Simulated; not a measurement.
# Calculated records

### Gap series from Ni(100) / 4.75 Å vacuum / Ni(100)

The cell holds 28 atoms: 28 Ni. Its edges and angles: a = 2.492 Å, b = 2.492 Å, c = 64.562 Å, α = 90.0°, β = 90.0°, γ = 90.0°. It derives from Ni. Regions: left lead, 14 atoms (14 Ni); right lead, 14 atoms (14 Ni). Vacuum lies along c.

```
method                                        : plane-wave DFT, LDA, PAW files, collinear spin; density and current solved under bias between two reservoirs (Landauer), atoms on ideal sites; PAW set soft_1
program                                       : unnamed code
settings of one run                           : cutoff 420 eV, 8×8×1 k-mesh, Fermi-Dirac occupations, smearing width 0.1 eV, left face Ni(100), right face Ni(100), gap width 4.75 A, plane to plane, PAW set soft 1, starting moments on Ni, summing to 28 μB
cost                                          : 3 runs, 2.8 h in all on 4 threads of Arm Neoverse V1, shared host (the runs of this entry)
notes                                         : The run is spin-polarised, with a total moment of 18.20 μB a cell (absolute 19.93). The program’s warnings: minimisation memory short and xc potential rough in thin density. On every other k-point the current at 4.75 Å differs by up to 2.6 % (at 0.6 V), a sign, though no proof, that the mesh serves. One magnetic start was tried, and the two spins conduct in parallel without mixing.
I/V at 0.6 V, gap 3.25 Å                      : 0.4281 G0 per cell
I/V at 0.6 V, gap 4.75 Å                      : 0.08120 G0 per cell
I/V at 0.6 V, gap 6.5 Å                       : 0.002794 G0 per cell
decay constant β over all gaps                : 1.56 Å⁻¹
decay constant β between the two widest gaps  : 1.93 Å⁻¹
apparent barrier ħ²β²/8m from the widest gaps : 3.53 eV
```

Between the two widest gaps the current (at 0.6 V) falls by a factor of 6.9 per ångström (β = 1.9 Å⁻¹), an apparent barrier of 3.5 eV. The gaps are counted from plane to plane of nuclei.

[Logs are printed without paths, hosts, clocks, repeated set-up lines and the standing remarks that a program may print on its own settings, such as how far it seeks lower states.]

[Hosts, paths, dates, database ids (printed as entryN), source tags and the programs' standing remarks are cut or masked in the printed files.]
